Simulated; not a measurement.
Records of electronic-structure calculations.

```
! title: Lattice dynamics of GaBi (model cell, started as NiAs type)
! method: DFT PBEsol, scalar-relativistic, plane waves, PAW; PAW set soft_1
! program: unnamed code
! settings of one run: cutoff 420 eV, 12×12×6 k-mesh, 3×3×2 q-mesh, Methfessel-Paxton occupations, smearing width 0.2 eV, PAW set soft 1
! cost: 5 runs, 30 min in all on 4 threads of Arm Neoverse N1, shared host (the runs of this entry)
! notes: The structure was built from a prototype and need not be the compound’s stable phase. The program’s warnings: phonon interpolation lacks quadrupole term and vibrations at or below zero. With no gap, or one that is small against the smearing, the frequencies hang on the k mesh and the smearing, most of all near Kohn anomalies. Spin-orbit coupling is left out, which can matter for the heavy elements here. The PAW files were made for PBE and serve the other functionals too. The starting cell was built on a prototype and not taken from a measurement, so the phase need not exist. These are harmonic frequencies at zero temperature: [rest of the remark cut]
! space group after relaxation (within 0.01 Å): P6_3/mmc
! volume per atom: 25.9 Å³
! electronic character: no gap on this mesh
! highest optical mode at the zone centre (no LO-TO term): 133 cm⁻¹
! lowest optical zone-centre mode: 56.1 cm⁻¹
! lowest mode on the q mesh (acoustic modes at Γ apart): -8.8 cm⁻¹
! highest frequency on the path or at a solved wavevector: 133 cm⁻¹
! imaginary modes on the 3×3×2 q mesh: one or more, weakly
CELL_PARAMETERS angstrom
4.18465 0.00000 0.00000
-2.09233 3.62401 0.00000
0.00000 0.00000 6.82562
ATOMIC_POSITIONS crystal
Ga 0.00000 0.00000 0.00000
Ga 0.00000 0.00000 0.50000
Bi 0.33333 0.66667 0.25000
Bi 0.66667 0.33333 0.75000
```

[Logs are printed without paths, hosts, clocks, repeated set-up lines and the standing remarks that a program may print on its own settings, such as how far it seeks lower states.]

[Hosts, paths, dates, database ids (printed as entryN), source tags and the programs' standing remarks are cut or masked in the printed files.]
